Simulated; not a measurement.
# O on Ta(110): change of the work function

Wanted: Δφ(θ) for O/Ta(110), starting from the top site.

Program: an electronic-structure code. Level of theory: plane-wave DFT, RPBE, built-in PAW, in the first sound run; inputs show where later runs differ. Results are calculated unless marked as measured.

## Step 1: The structure

The cell holds 4 atoms: 4 Ta. Its edges and angles: a = 2.867 Å, b = 2.867 Å, c = 25.022 Å, α = 90.0°, β = 90.0°, γ = 70.5°. Vacuum lies along c.

## Step 2: The clean slab

The bare slab comes first, as the zero from which every change is counted. The two lowest layers are held at bulk places and the upper ones relax. The dipole correction removes the false field that a one-sided slab makes across the periodic vacuum, so each face gets a flat vacuum level of its own.

Contents of input.yaml:

```yaml
crystal:
  lattice:
    - [2.3405234457, -1.655, 0.0]
    - [2.3405234457, 1.655, 0.0]
    - [0.0, 0.0, 25.0215703372]
  atoms:
    - { symbol: Ta, position: [0.0, 0.0, 0.3596896549] }
    - { symbol: Ta, position: [0.5, 0.5, 0.453229885] }
    - { symbol: Ta, position: [0.0, 0.0, 0.546770115] }
    - { symbol: Ta, position: [0.5, 0.5, 0.6403103451] }
kpoints:
  mp_grid: { grid: [11, 11, 1] }
hamiltonian:
  xc: rpbe
scf:
  occupations: { method: fermi_dirac, width: 0.1 }
  convergence: { dr2_threshold: 1.0e-08 }
efield:
  axis: 3
  dipole_correction: true
  ramp_position: 0.97
  ramp_width: 0.06
relax:
  f_tol: 0.02
  max_steps: 60
  constraints: [{ sites: [0, 1] }]
output:
  write_potential: true
  write_density: true
  volumetric_format: npy
```

Run with:

```bash
$ dft run input.yaml --threads 4 --pin off --max-ram 12288MiB --backend cpu --events-out ev --progress --plain --runs-dir out
```

Numbers of over 12 decimals in the logs are rounded to 6 here.

What it wrote:

```text
Engine: dft, aarch64-unknown-linux-gnu
Pseudopotentials: kind: paw
Pseudopotential: Ta, paw, valence charge 13, recommended cutoff 420 eV (normal), Ta.paw
Functional definition: RPBE
  parameter kappa = 0.804
  parameter beta = 0.066725
  exchange = rpbe_x(kappa = kappa, mu = beta*pi^2/3)
  correlation = pbe_c(beta = beta)
Crystal: 4 atoms, lattice volume = 193.845 Å³
Basis set: ecut = 420 eV, 3793 PW (Γ), exchange–correlation on 40×40×360 points (8 copies of the dense FFT grid, shifted against one another)
Bands: 32, of which v1, the nominal top of the filled ones, is band 26 counted from 1 (25 counted from 0)
Symmetry: 4 space group operations
k-points: 36 of 121
Non-local potential: Ta, projectors of the file, l = 0: 3, l = 1: 2, l = 2: 2, l = 3: 1
PAW form: soft (Blöchl's): semilocal exchange-correlation on the pseudo side does not see the compensation charge
PAW frozen core: Ta, regenerated for the run's functional, and the local potential with it (the file was generated under x = pbe(κ = 0.804, μ = 0.219515), c = pbe(β = 0.066725))
PAW one-centre angular grid: Ta, 590 points (default); XC on 64 Gauss nodes
Initial density: superposition of atomic densities (neutral atoms: chi_scale 0, normalization atom), corrected by the library's trained network
Initial wavefunctions: pseudopotential atomic-orbital guess
Functional: x = rpbe, c = pbe(β = 0.066725)
SCF iter   1: F=—  HF=-39777.175316 eV  |F-HF|=—  |Δ(HF+E_count)|=         —  Δρ=5.97e-3  dr2=1.40e0  ethr=1.77e-3  p=0.000 e·Å  D=2.87e-15 V/Å  ΔV_dip=-0.00 eV  dr2_dipole=6.31e-7  V_vac-E_F(+/−)=4.89/4.89 eV  ⟨swp⟩=7.2  Hψ=5581  notcnv=0
efield: sawtooth ramp at fractional position 0.9700 (set: `efield.ramp_position`, or a place that a band, a saddle search or an elastic batch's reference lends), width 0.0600; the density the first Hamiltonian is built on has a dipole p = 0.000 e·Å; the dipole correction subtracts the counter field D = 2.87e-15 V/Å, which shifts the + side's vacuum level by -0.00 eV against the − side's; the planar-averaged density in the ramp window peaks in size at 1.7e-5 e/Å³
preconditioner: auto → LDOS  [metal: Δε(μ)=0.037 eV  Ē_g=3.868 eV  σ=0.100 eV  W_gap=0.09  n_scr=16 (ndim 8)  ℏωp=11.9 eV  f_vac=0.544  D(μ)=5.16/eV (n_scr^D=16)  β→1.0]
SCF iter   2: F=—  HF=-39777.129907 eV  |F-HF|=—  |Δ(HF+E_count)|=   4.54e-2  Δρ=1.74e-3  dr2=2.64e-2  ethr=1.77e-3  p=0.000 e·Å  D=9.67e-6 V/Å  ΔV_dip=-0.00 eV  dr2_dipole=1.30e-6  V_vac-E_F(+/−)=4.68/4.68 eV  ⟨swp⟩=2.1  Hψ=1515  notcnv=0
SCF iter   3: F=—  HF=-39777.130513 eV  |F-HF|=—  |Δ(HF+E_count)|=   6.07e-4  Δρ=4.24e-4  dr2=2.23e-3  ethr=5.08e-5  p=0.000 e·Å  D=1.77e-7 V/Å  ΔV_dip=-0.00 eV  dr2_dipole=4.25e-8  V_vac-E_F(+/−)=4.71/4.71 eV  ⟨swp⟩=2.1  Hψ=1533  notcnv=0
SCF iter   4: F=—  HF=-39777.130562 eV  |F-HF|=—  |Δ(HF+E_count)|=   4.88e-5  Δρ=1.24e-4  dr2=4.18e-5  ethr=4.29e-6  p=-0.000 e·Å  D=-3.64e-7 V/Å  ΔV_dip=0.00 eV  dr2_dipole=1.08e-9  V_vac-E_F(+/−)=4.70/4.70 eV  ⟨swp⟩=2.1  Hψ=1514  notcnv=0
SCF iter   5: F=—  HF=-39777.130554 eV  |F-HF|=—  |Δ(HF+E_count)|=   8.33e-6  Δρ=3.84e-5  dr2=3.71e-6  ethr=8.03e-8  p=-0.000 e·Å  D=-5.07e-7 V/Å  ΔV_dip=0.00 eV  dr2_dipole=1.27e-11  V_vac-E_F(+/−)=4.70/4.70 eV  ⟨swp⟩=2.9  Hψ=2219  notcnv=0
SCF iter   6: F=—  HF=-39777.130437 eV  |F-HF|=—  |Δ(HF+E_count)|=   1.16e-4  Δρ=1.46e-5  dr2=1.07e-6  ethr=7.13e-9  p=-0.000 e·Å  D=-2.40e-7 V/Å  ΔV_dip=0.00 eV  dr2_dipole=1.66e-14  V_vac-E_F(+/−)=4.70/4.70 eV  ⟨swp⟩=2.6  Hψ=2165  notcnv=0
SCF iter   7: F=—  HF=-39777.130438 eV  |F-HF|=—  |Δ(HF+E_count)|=   2.90e-7  Δρ=3.17e-6  dr2=1.83e-8  ethr=2.05e-9  p=-0.000 e·Å  D=-1.62e-7 V/Å  ΔV_dip=0.00 eV  dr2_dipole=1.20e-12  V_vac-E_F(+/−)=4.70/4.70 eV  ⟨swp⟩=2.1  Hψ=1771  notcnv=0
SCF iter   8: F=-39777.130438 eV  HF=-39777.130438 eV  |F-HF|=4.86e-9  |Δ(HF+E_count)|=   7.95e-8  Δρ=7.86e-7  dr2=4.13e-9  ethr=1.92e-11  p=-0.000 e·Å  D=-7.43e-8 V/Å  ΔV_dip=0.00 eV  dr2_dipole=1.07e-13  V_vac-E_F(+/−)=4.70/4.70 eV  ⟨swp⟩=11.1  Hψ=8888  notcnv=0
SCF 1 converged in 8 iterations: F = -39777.130438 eV  dr2 = 4.13e-9
  greatest PAW one-centre occupation: 0.999 electrons in one spin orbital (limit 2), on the Ta atom at site 0 (counted from 0), in its partial waves of l = 0
relax step   1: F+E_penalty+E_count = -39777.13043774 eV  Δ(F+E_penalty+E_count) = +0.000e0 eV  max|allowed force component| = 3.748e-1 eV/Å  Δτ_max = 0.0000 Å  (8 SCF iters, accepted)
Initial density: handed on by an earlier stage of this run
Initial wavefunctions: those handed on with the density
iter 1 solved again at ethr=1.76e-3 eV; its pass at ethr=3.10e-3 eV (dr2=9.16e-1 eV) is discarded
SCF iter   1: F=—  HF=-39777.166182 eV  |F-HF|=—  |Δ(HF+E_count)|=         —  Δρ=6.44e-3  dr2=9.83e-1  ethr=1.76e-3  p=0.000 e·Å  D=1.00e-6 V/Å  ΔV_dip=-0.00 eV  dr2_dipole=1.66e-1  V_vac-E_F(+/−)=4.70/4.70 eV  ⟨swp⟩=1.0  Hψ=4157  notcnv=0
efield: sawtooth ramp at fractional position 0.9700 (set: `efield.ramp_position`, or a place that a band, a saddle search or an elastic batch's reference lends), width 0.0600; the density the first Hamiltonian is built on has a dipole p = 0.000 e·Å; the dipole correction subtracts the counter field D = 1.00e-6 V/Å, which shifts the + side's vacuum level by -0.00 eV against the − side's; the planar-averaged density in the ramp window peaks in size at 6.5e-6 e/Å³
preconditioner: auto → LDOS  [metal: Δε(μ)=0.008 eV  Ē_g=3.866 eV  σ=0.100 eV  W_gap=0.02  n_scr=16 (ndim 8)  ℏωp=11.9 eV  f_vac=0.548  D(μ)=5.44/eV (n_scr^D=16)  β→1.0]
SCF iter   2: F=—  HF=-39777.130034 eV  |F-HF|=—  |Δ(HF+E_count)|=   3.61e-2  Δρ=3.98e-3  dr2=9.43e-2  ethr=1.76e-3  p=0.006 e·Å  D=5.73e-3 V/Å  ΔV_dip=-0.14 eV  dr2_dipole=1.15e-3  V_vac-E_F(+/−)=4.56/4.70 eV  ⟨swp⟩=2.9  Hψ=1736  notcnv=0
SCF iter   3: F=—  HF=-39777.118947 eV  |F-HF|=—  |Δ(HF+E_count)|=   1.11e-2  Δρ=1.33e-3  dr2=1.77e-2  ethr=1.81e-4  p=0.002 e·Å  D=2.20e-3 V/Å  ΔV_dip=-0.06 eV  dr2_dipole=1.58e-4  V_vac-E_F(+/−)=4.64/4.70 eV  ⟨swp⟩=2.9  Hψ=2285  notcnv=0
SCF iter   4: F=—  HF=-39777.116321 eV  |F-HF|=—  |Δ(HF+E_count)|=   2.63e-3  Δρ=3.54e-4  dr2=1.18e-3  ethr=3.41e-5  p=0.003 e·Å  D=3.11e-3 V/Å  ΔV_dip=-0.08 eV  dr2_dipole=6.83e-5  V_vac-E_F(+/−)=4.61/4.69 eV  ⟨swp⟩=2.0  Hψ=1543  notcnv=0
SCF iter   5: F=—  HF=-39777.116266 eV  |F-HF|=—  |Δ(HF+E_count)|=   5.53e-5  Δρ=7.43e-5  dr2=2.67e-5  ethr=2.26e-6  p=0.004 e·Å  D=3.38e-3 V/Å  ΔV_dip=-0.08 eV  dr2_dipole=9.39e-7  V_vac-E_F(+/−)=4.61/4.69 eV  ⟨swp⟩=2.2  Hψ=1678  notcnv=0
SCF iter   6: F=—  HF=-39777.116254 eV  |F-HF|=—  |Δ(HF+E_count)|=   1.17e-5  Δρ=2.70e-5  dr2=4.75e-6  ethr=5.14e-8  p=0.004 e·Å  D=3.41e-3 V/Å  ΔV_dip=-0.09 eV  dr2_dipole=1.98e-6  V_vac-E_F(+/−)=4.60/4.69 eV  ⟨swp⟩=2.2  Hψ=1851  notcnv=0
SCF iter   7: F=—  HF=-39777.116133 eV  |F-HF|=—  |Δ(HF+E_count)|=   1.21e-4  Δρ=1.17e-5  dr2=7.06e-7  ethr=9.14e-9  p=0.004 e·Å  D=3.43e-3 V/Å  ΔV_dip=-0.09 eV  dr2_dipole=6.40e-8  V_vac-E_F(+/−)=4.60/4.69 eV  ⟨swp⟩=2.4  Hψ=1759  notcnv=0
SCF iter   8: F=—  HF=-39777.116133 eV  |F-HF|=—  |Δ(HF+E_count)|=   6.05e-9  Δρ=3.14e-6  dr2=1.52e-8  ethr=1.36e-9  p=0.004 e·Å  D=3.42e-3 V/Å  ΔV_dip=-0.09 eV  dr2_dipole=2.27e-10  V_vac-E_F(+/−)=4.60/4.69 eV  ⟨swp⟩=2.4  Hψ=2016  notcnv=0
SCF iter   9: F=-39777.116133 eV  HF=-39777.116133 eV  |F-HF|=3.83e-9  |Δ(HF+E_count)|=   4.24e-8  Δρ=9.67e-7  dr2=3.54e-9  ethr=1.92e-11  p=0.004 e·Å  D=3.41e-3 V/Å  ΔV_dip=-0.09 eV  dr2_dipole=5.74e-10  V_vac-E_F(+/−)=4.60/4.69 eV  ⟨swp⟩=10.6  Hψ=8748  notcnv=0
SCF 2 converged in 9 iterations: F = -39777.116133 eV  dr2 = 3.54e-9
  greatest PAW one-centre occupation: 0.999 electrons in one spin orbital (limit 2), on the Ta atom at site 3 (counted from 0), in its partial waves of l = 0
relax step   2: F+E_penalty+E_count = -39777.11613338 eV  Δ(F+E_penalty+E_count) = +1.430e-2 eV  max|allowed force component| = 6.858e-1 eV/Å  Δτ_max = 0.0968 Å  (9 SCF iters, rejected (line search))
iter 1 solved again at ethr=9.49e-4 eV; its pass at ethr=3.10e-3 eV (dr2=4.93e-1 eV) is discarded
SCF iter   1: F=—  HF=-39777.160715 eV  |F-HF|=—  |Δ(HF+E_count)|=         —  Δρ=4.21e-3  dr2=4.78e-1  ethr=9.49e-4  p=0.004 e·Å  D=3.41e-3 V/Å  ΔV_dip=-0.09 eV  dr2_dipole=9.49e-2  V_vac-E_F(+/−)=4.60/4.69 eV  ⟨swp⟩=1.3  Hψ=3836  notcnv=0
efield: sawtooth ramp at fractional position 0.9700 (set: `efield.ramp_position`, or a place that a band, a saddle search or an elastic batch's reference lends), width 0.0600; the density the first Hamiltonian is built on has a dipole p = 0.004 e·Å; the dipole correction subtracts the counter field D = 3.41e-3 V/Å, which shifts the + side's vacuum level by -0.09 eV against the − side's; the planar-averaged density in the ramp window peaks in size at 4.3e-6 e/Å³
preconditioner: auto → LDOS  [metal: Δε(μ)=0.006 eV  Ē_g=3.845 eV  σ=0.100 eV  W_gap=0.01  n_scr=16 (ndim 8)  ℏωp=11.9 eV  f_vac=0.548  D(μ)=5.27/eV (n_scr^D=16)  β→1.0]
SCF iter   2: F=—  HF=-39777.143933 eV  |F-HF|=—  |Δ(HF+E_count)|=   1.68e-2  Δρ=2.11e-3  dr2=2.50e-2  ethr=9.19e-4  p=0.001 e·Å  D=9.21e-4 V/Å  ΔV_dip=-0.02 eV  dr2_dipole=3.20e-3  V_vac-E_F(+/−)=4.67/4.69 eV  ⟨swp⟩=2.6  Hψ=1568  notcnv=0
SCF iter   3: F=—  HF=-39777.142313 eV  |F-HF|=—  |Δ(HF+E_count)|=   1.62e-3  Δρ=1.15e-3  dr2=1.06e-2  ethr=4.80e-5  p=0.003 e·Å  D=2.59e-3 V/Å  ΔV_dip=-0.06 eV  dr2_dipole=6.14e-5  V_vac-E_F(+/−)=4.63/4.69 eV  ⟨swp⟩=2.9  Hψ=2249  notcnv=0
SCF iter   4: F=—  HF=-39777.140222 eV  |F-HF|=—  |Δ(HF+E_count)|=   2.09e-3  Δρ=1.88e-4  dr2=2.37e-4  ethr=2.03e-5  p=0.002 e·Å  D=1.79e-3 V/Å  ΔV_dip=-0.04 eV  dr2_dipole=1.86e-6  V_vac-E_F(+/−)=4.65/4.69 eV  ⟨swp⟩=2.2  Hψ=1722  notcnv=0
SCF iter   5: F=—  HF=-39777.140216 eV  |F-HF|=—  |Δ(HF+E_count)|=   6.29e-6  Δρ=4.76e-5  dr2=9.86e-6  ethr=4.56e-7  p=0.002 e·Å  D=1.46e-3 V/Å  ΔV_dip=-0.04 eV  dr2_dipole=4.58e-7  V_vac-E_F(+/−)=4.66/4.69 eV  ⟨swp⟩=2.2  Hψ=1847  notcnv=0
SCF iter   6: F=—  HF=-39777.140075 eV  |F-HF|=—  |Δ(HF+E_count)|=   1.41e-4  Δρ=1.44e-5  dr2=1.08e-6  ethr=1.90e-8  p=0.001 e·Å  D=1.33e-3 V/Å  ΔV_dip=-0.03 eV  dr2_dipole=6.85e-8  V_vac-E_F(+/−)=4.66/4.70 eV  ⟨swp⟩=2.4  Hψ=2084  notcnv=0
SCF iter   7: F=—  HF=-39777.140075 eV  |F-HF|=—  |Δ(HF+E_count)|=   8.00e-8  Δρ=4.36e-6  dr2=1.05e-7  ethr=2.07e-9  p=0.001 e·Å  D=1.28e-3 V/Å  ΔV_dip=-0.03 eV  dr2_dipole=1.25e-8  V_vac-E_F(+/−)=4.66/4.70 eV  ⟨swp⟩=2.3  Hψ=2036  notcnv=0
SCF iter   8: F=—  HF=-39777.140075 eV  |F-HF|=—  |Δ(HF+E_count)|=   4.63e-8  Δρ=1.60e-6  dr2=1.33e-8  ethr=2.03e-10  p=0.001 e·Å  D=1.28e-3 V/Å  ΔV_dip=-0.03 eV  dr2_dipole=8.17e-12  V_vac-E_F(+/−)=4.66/4.70 eV  ⟨swp⟩=2.7  Hψ=2136  notcnv=0
SCF iter   9: F=-39777.140075 eV  HF=-39777.140075 eV  |F-HF|=1.60e-9  |Δ(HF+E_count)|=   1.16e-8  Δρ=6.10e-7  dr2=2.15e-9  ethr=1.92e-11  p=0.001 e·Å  D=1.27e-3 V/Å  ΔV_dip=-0.03 eV  dr2_dipole=3.19e-10  V_vac-E_F(+/−)=4.66/4.70 eV  ⟨swp⟩=10.6  Hψ=8218  notcnv=0
SCF 3 converged in 9 iterations: F = -39777.140075 eV  dr2 = 2.15e-9
relax step   3: F+E_penalty+E_count = -39777.14007550 eV  Δ(F+E_penalty+E_count) = -9.638e-3 eV  max|allowed force component| = 1.682e-2 eV/Å  Δτ_max = 0.0307 Å  (9 SCF iters, accepted)
NSCF: frozen V_eff on 36 k-points
the band table was solved once a step of the walk had ended and its energy, with any forces and stress, was formed, with the checks that follow a solve (5885 applications of the Hamiltonian). They found nothing against the state; the energy, forces and stress were not computed again (output.eigenvalues in the input reference)
SCF converged after 9 iterations
Free energy (F): -39777.140075 eV
Harris-Foulkes:  -39777.140075 eV  (|F-HF|=1.60e-9)
Internal energy: -39776.961917 eV  (E = F + TS)
E sigma→0 (E₀):  -39777.050996 eV
Entropy (-TS):   -0.178158 eV (-44.540 meV/atom)
Fermi energy:    4.220587 eV
Dipole field:    D = 0.001290 V/Å  (p = 0.001381 e·Å, saw-weighted, corrected)
Work function:   Φ+ = 4.6639 eV   Φ− = 4.6962 eV
Levels:          The Fermi level and band energies are counted from a zero that moves with the ramp; work functions are not
--- Per-component energies (eV) ---
  E_band       = -1171.389516
  E_kinetic    = 1457.635447
  E_local      = -55125.645661  (includes V_loc(G=0)·N_el)
  E_nonlocal   = 55.808702
  E_hartree    = 26849.358693
  E_xc         = -871.396897
  E_vxc        = -810.609133  (∫ρ·V_xc dr)
  E_paw        = -33634.701671  (= ΣΔE_a)
  E_vpaw       = -447.298469  (= ΣTr[D̂ρ^β])
  E_aug_tail   = 0.000570  (compensation charges beyond the density's cutoff)
  E_efield     = 0.000001  (sawtooth field / dipole correction)
  E_vefield    = 0.000032  (∫n·V_field dr)
  E_ewald      = 21492.090206
  E_core_change = -0.111306  (= ΣΔE_core)
  E_smearing   = -0.178158  (= −TS)
  E_closure    = -0.000000  (closes the sum)
  Σ components = -39777.140075   (vs F -39777.140075, Δ=0.00e0)
--- Forces (eV/Å), atoms counted from 1 ---
  atom   1  Ta     0.00000000     0.00000000     0.27623857
  atom   2  Ta     0.00000000     0.00000000    -0.29719921
  atom   3  Ta     0.00000000     0.00000000     0.01682187
  atom   4  Ta     0.00000000     0.00000000     0.00411339
  max |Σ_I F_I| component: 2.54e-5 eV/Å
--- Band table (eV; the first three rows and the last of 36) ---
  k-point 0: bands = [... 22 lower, 3.6986, 3.9156, 4.0328, 4.5562, 4.5987, 4.7170, 5.3254, 5.3325, ... 2 higher]
  k-point 1: bands = [... 22 lower, 3.5981, 3.8932, 4.0382, 4.3111, 4.5123, 4.8383, 5.0141, 5.4012, ... 2 higher]
  k-point 2: bands = [... 22 lower, 3.4260, 3.7074, 3.8410, 4.0171, 4.1572, 4.3205, 5.4466, 5.6878, ... 2 higher]
  k-point 35: bands = [... 22 lower, 2.9947, 3.4748, 4.0449, 5.5624, 5.6804, 6.3586, 6.6804, 6.9931, ... 2 higher]
--- Relaxed structure (3 steps of the walk, 2 accepted, 0 SCFs on fresh bases) ---
  F+E_penalty+E_count = -39777.14007550 eV   max|allowed force component| = 1.682e-2 eV/Å
  atoms:
    - { symbol: Ta, position: [0.0, 0.0, 0.3596896549] }
    - { symbol: Ta, position: [0.5, 0.5, 0.453230] }
    - { symbol: Ta, position: [0.0, 0.0, 0.547923] }
    - { symbol: Ta, position: [0.5, 0.5, 0.639085] }
```

Wall time 14 s (4 threads of Arm Neoverse V2, shared host); peak memory 0.54 GiB; 55 s of CPU time.

Step by step:

```csv
step,energy less that of the first step (eV),largest force component (eV/Å)
1,0.0000,0.3748
2,0.0143,0.6858
3,-0.0096,0.0168
```

Relaxation step 2 was tried and not accepted.

The run keeps the 4 symmetry operations that it works with, so distortions that break them were not tested.

The atoms that moved most (Å):

```csv
atom,dx,dy,dz,length
Ta4,0.000,0.000,-0.031,0.031
Ta3,0.000,0.000,0.029,0.029
```

Final coordinates:

```xyz
4
Lattice="2.3405 -1.6550 0.0000 2.3405 1.6550 0.0000 0.0000 0.0000 25.0216" Properties=species:S:1:pos:R:3
Ta    0.0000    0.0000    9.0000
Ta    2.3405    0.0000   11.3405
Ta    0.0000    0.0000   13.7099
Ta    2.3405    0.0000   15.9909
```

Numbers from this step:

* energy at zero smearing: -39777.0510 eV
* work function, upper face: 4.664 eV
* work function, lower face: 4.696 eV
* dipole along the normal: 0.001381 e·Å
* step between the vacuum levels: -0.03227 eV

Running mean over 2.341 Å of the planar mean; the ramp of the sawtooth is left out. Table of electron's electrostatic potential energy less the Fermi level by z:

```csv
z (Å),electron's electrostatic potential energy less the Fermi level (eV)
3.5,4.70
4.0,4.69
4.5,4.69
5.0,4.68
5.5,4.63
6.0,4.50
6.5,4.09
7.0,2.84
7.5,-0.351
8.0,-5.29
8.5,-8.99
9.0,-10.2
9.5,-10.2
10.0,-10.1
10.5,-10.1
11.0,-10.1
11.5,-10.0
12.0,-9.88
12.5,-9.78
13.0,-9.87
13.5,-10.0
14.0,-10.2
14.5,-10.5
15.0,-10.7
15.5,-10.5
16.0,-10.2
16.5,-8.95
17.0,-5.22
17.5,-0.295
18.0,2.85
18.5,4.07
19.0,4.47
19.5,4.60
20.0,4.64
20.5,4.66
21.0,4.66
21.5,4.66
```

The relaxation took 3 steps and lowered the energy by 0.0096 eV; the largest force on the free atoms ends at 0.017 eV/Å.

The work function of the upper face is 4.66 eV.

(Part 1 of 5 ends here.)

[Logs are printed without paths, hosts, clocks, repeated set-up lines and the standing remarks that a program may print on its own settings, such as how far it seeks lower states.]

[Hosts, paths, dates, database ids (printed as entryN), source tags and the programs' standing remarks are cut or masked in the printed files.]

[Maps of the electrostatic potential energy from the program leave out the sawtooth potential of an applied field or a dipole correction, so their vacuum need not be flat; planar profiles and work functions include it.]
